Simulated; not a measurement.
Computed results, one entry a study.

Stack of 1T-PtTe2 under In2S2, upper layer turned by 180° in a perpendicular field. The cell holds 7 atoms: 2 Te, 1 Pt, 2 S and 2 In. Cell: a = 3.934 Å, b = 3.934 Å, c = 28.990 Å, α = 90.0°, β = 90.0°, γ = 120.0°. Regions: layer 1: 1T-PtTe2, 3 atoms (2 Te and 1 Pt); layer 2: In2S2, 4 atoms (2 S and 2 In). Vacuum lies along c. The calculation used plane-wave DFT, PBE-D3(BJ), built-in PAW (and 1 further level or step), with cutoff 420 eV, 12×12×1 k-mesh, smearing width 0.02585 eV, 2 layers, stack of 1T-PtTe2 under In2S2, upper layer turned by 180°, PAW set soft 2 in one of its runs. The gap without field is 0.421 eV. The ionisation energy, upper face is 4.88 eV and the electron affinity, upper face is 4.45 eV. The step between the vacuum levels is 0.288 eV and the equivalent conductor thickness, atoms held is 12.6 Å. It took 4 runs, 8.6 min in all on 4 threads of Intel Xeon at 2.50GHz (Skylake/Cascade Lake), shared host (the runs of this entry). The induced dipole equals that of a perfect conductor 12.59 Å thick, while the outer atoms lie 10.99 Å apart; an out-of-plane ε follows only once a thickness t is chosen, by 1 − 1/ε = 12.59 Å / t. The two faces differ: the vacuum level above lies 0.29 eV higher than the one below. The program's warnings: xc potential rough in thin density. Semilocal functionals give gaps that are too small, and excitons are not included. Spin-orbit coupling is left out, which matters for the bands of elements this heavy.

[Hosts, paths, dates, database ids (printed as entryN), source tags and the programs' standing remarks are cut or masked in the printed files.]

[Maps of the electrostatic potential energy from the program leave out the sawtooth potential of an applied field or a dipole correction, so their vacuum need not be flat; planar profiles and work functions include it.]
